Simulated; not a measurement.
Computed results, one entry a study.

**(SrO)3(MgS)1 [001] superlattice, started as rocksalt type: relaxing the cell for a phonon run**

Symmetry: P4/mmm, No. 123, tetragonal system. Conventional cell: a = 3.595 Å, b = 3.595 Å, c = 10.762 Å, α = 90.00°, β = 90.00°, γ = 90.00°. Nearest to Mg lie 4 S at 2.54 Å. O has 5 Sr at 2.54 to 2.59 Å nearest. O has 6 Sr at 2.54 Å nearest. Nearest to S lie 4 Mg at 2.54 Å and 2 Sr at 2.84 Å. Nearest to Sr lie 5 O at 2.54 Å and 1 S at 2.84 Å. Nearest to Sr lie 6 O at 2.54 to 2.59 Å. Farther neighbours and most contacts between anions are not listed.

- method: DFT PBEsol, scalar-relativistic, plane waves, PAW
- program: unnamed code
- settings of one run: cutoff 420 eV, 8×8×2 k-mesh, fixed occupations
- cost: 4 runs, 21 s in all on 8 threads of Intel Xeon Platinum 8559C (Emerald Rapids), shared host (the runs of this entry)
- notes: The structure was built from a prototype and need not be the compound’s stable phase. The starting cell was built on a prototype and not taken from a measurement, so the phase need not exist.
- space group after relaxation (within 0.01 Å): P4/mmm
- lattice constant a: 3.595 Å
- lattice constant b: 3.595 Å
- lattice constant c: 10.762 Å
- volume per atom: 17.4 Å³
- gap on the k-mesh: 2.73 eV

The largest force component left is 0.51 meV/Å and the pressure is -0.003 GPa, within the tolerances set. The cell now holds 17.38 Å³/atom. The relaxation keeps the symmetry of its start, so it says nothing on stability against lower symmetry.

[Hosts, paths, dates, database ids (printed as entryN), source tags and the programs' standing remarks are cut or masked in the printed files.]
